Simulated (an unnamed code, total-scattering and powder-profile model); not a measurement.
# Cell from a noisy scan: ZnGaGePb2

Simulated profile: kinematic lines, pseudo-Voigt shape with a Gaussian part from the instrument and a Lorentzian part 0.9λ/(D cos θ) + 4ε tan θ from the sample; no absorption or asymmetry.

Set-up: X-rays of λ = 0.4959 Å; 2° to 18° in steps of 0.003°; instrument width H² = U tan²θ + V tan θ + W with U = 0.000796, V = -0.000148, W = 0.000174 deg²; strongest peak 10000 counts, Poisson noise, background 2 % of it at low angle. The phase is pure ZnGaGePb2. The structure is made up (other elements in a known structure type) and was relaxed with DFT (r2SCAN) in that symmetry; it need not be stable. Peaks picked from the smoothed scan:

```csv
2θ (°),height,FWHM (°)
5.413,45.2,0.025
6.227,2.5,0.026
7.932,11.5,0.028
9.608,100.0,0.029
9.877,8.9,0.028
10.838,7.7,0.030
11.226,50.7,0.030
12.472,19.2,0.031
12.850,0.7,0.025
13.446,34.2,0.032
14.684,4.4,0.032
14.977,4.5,0.035
15.629,9.6,0.035
15.903,15.9,0.034
16.286,3.2,0.035
16.807,7.3,0.034
17.795,2.0,0.041
```

Picked widths are read at half the prominence, so those of peaks with close neighbours or at the end of the range are artefacts.

Q: What cell do the peaks give, and how far can it be trusted?

On tetragonal axes (1/d² = (h² + k²)/a² + l²/c²) the peaks free of neighbours at other d are 5.413° = 002, 7.932° = 110, 9.608° = 112, 9.877° = 103, 10.838° = 004, 11.226° = 200, 12.472° = 202, 13.446° = 114, 14.684° = 105, 14.977° = 213, 15.629° = 204, 15.903° = 220, 16.286° = 006, 16.807° = 222, 17.795° = 310. Least squares on the picked positions gives a = 5.0697 Å, c = 10.5017 Å, r.m.s. 0.0013° in 2θ. The other picked peaks are weak, overlap or lie at the end of the range, and are left out of the fit.

The simulation used a = 5.0699 Å, c = 10.5013 Å in I4mm, with crystallites of 200 nm and microstrain 0.0005; 17 lines above 0.2 % of the strongest lie in the range and 17 maxima were picked. The fitted edges miss the true ones by up to 0.0004 Å.

All indices obey h+k+l=2n, so the lattice is body-centred (I). The space group sets no further condition on zones or rows. Absences alone leave I4, I-4, I4/m, I422, I4mm, I-4m2, I-42m and I4/mmm; intensities must choose among them.

The run (unnamed code, cell relaxation, r2SCAN, ZnGaGePb2, 5 atoms, k-mesh 8×8×8, cutoff 500 eV) took 2.7 min on 4 threads of Arm Neoverse V1, shared host.

[Logs are printed without paths, hosts, clocks, repeated set-up lines and the standing remarks that a program may print on its own settings, such as how far it seeks lower states.]

[A formula made up here can match a known compound.]
